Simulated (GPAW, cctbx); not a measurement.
# What do these deviations say about the bonding?

Rb2CuAsBr6, Fm-3m (no. 225), a = 10.7205 Å, b = 10.7205 Å, c = 10.7205 Å, α = 90.00°, β = 90.00°, γ = 90.00°.

```csv
atom,mult.,x,y,z
Rb1,8,1/4,3/4,3/4
Br1,24,0,0,0.7482
As1,4,0,0,0
Cu1,4,1/2,0,0
```

The start was made by putting kin elements into a known structure type; the compound need not exist, or be stable, in this form.

Absolute values of the static structure factors of the conventional cell from DFT (PBE, GPAW) against free spherical atoms, in electrons:

| hkl | d (Å) | free atoms | crystal |
| --- | --- | --- | --- |
| 111 | 6.189 | 5.20 | 4.96 |
| 020 | 5.360 | 220.22 | 220.00 |
| 022 | 3.790 | 232.62 | 230.26 |
| 131 | 3.232 | 14.84 | 14.85 |
| 222 | 3.095 | 747.56 | 750.37 |
| 040 | 2.680 | 1123.37 | 1123.88 |
| 133 | 2.459 | 24.07 | 24.12 |
| 042 | 2.397 | 182.94 | 182.74 |
| 242 | 2.188 | 202.22 | 202.81 |
| 333 | 2.063 | 32.81 | 32.80 |

**Question.** Which way does charge move, and which reflections show it best?

Project each element's phase sum on the total phase. At low angle |F| should rise if density moves to atoms that scatter in phase and fall if it moves to atoms that scatter against it.

| hkl | Rb in phase | Br in phase | As in phase | Cu in phase | change (e) | (%) |
| --- | --- | --- | --- | --- | --- | --- |
| 111 | 0.0 | -0.3 | +4.0 | -4.0 | -0.23 | -4.5 |
| 020 | -8.0 | +8.0 | +4.0 | +4.0 | -0.22 | -0.1 |
| 022 | +8.0 | -8.0 | +4.0 | +4.0 | -2.36 | -1.0 |
| 131 | 0.0 | +0.1 | +4.0 | -4.0 | +0.02 | +0.1 |
| 222 | +8.0 | +24.0 | -4.0 | -4.0 | +2.81 | +0.4 |
| 040 | +8.0 | +24.0 | +4.0 | +4.0 | +0.51 | 0.0 |
| 133 | 0.0 | +0.5 | +4.0 | -4.0 | +0.05 | +0.2 |
| 042 | -8.0 | +8.0 | +4.0 | +4.0 | -0.20 | -0.1 |

Low-angle reflections that set elements apart and change by more than 0.05 e: 111, 020, 022, 222 and 042. The real-space density gives Voronoi charges Rb +0.20, Br -0.16, As +0.35, Cu +0.22 e. The signs that these charges predict hold for 111, 022 and 222 and fail for 020 and 042, so the simple rule can't give the direction here. The reflections see the density near the nuclei and the atoms' change of size and shape; Voronoi cells count what crosses the midplanes.

What the underlying runs cost (Rb2CuAsBr6), on shared hosts:

| program | run | level | atoms | k-mesh | cutoff | hardware | wall time |
| --- | --- | --- | --- | --- | --- | --- | --- |
| GPAW | relaxation | PBE | 10 | 3×3×3 | 570 eV | 4 MPI ranks of Arm Neoverse V1 | 3.1 min |
| GPAW | SCF and density | PBE | 10 | 3×3×3 | 450 eV | 4 MPI ranks of Arm Neoverse V1 | 22 s |
| cctbx | structure factors | – | – | – | – | 1 thread of Arm Neoverse V1 | 0.73 s |

Each time is that of one step. Some steps read the files of earlier runs, which need not all be listed here.

[Outputs are excerpts: Python notices, other lines and further rows are left out; steps that failed or that the build refused (PBEsol, TPSS) are not shown.]

[Logs are printed without paths, hosts, clocks, repeated set-up lines and the standing remarks that a program may print on its own settings, such as how far it seeks lower states.]
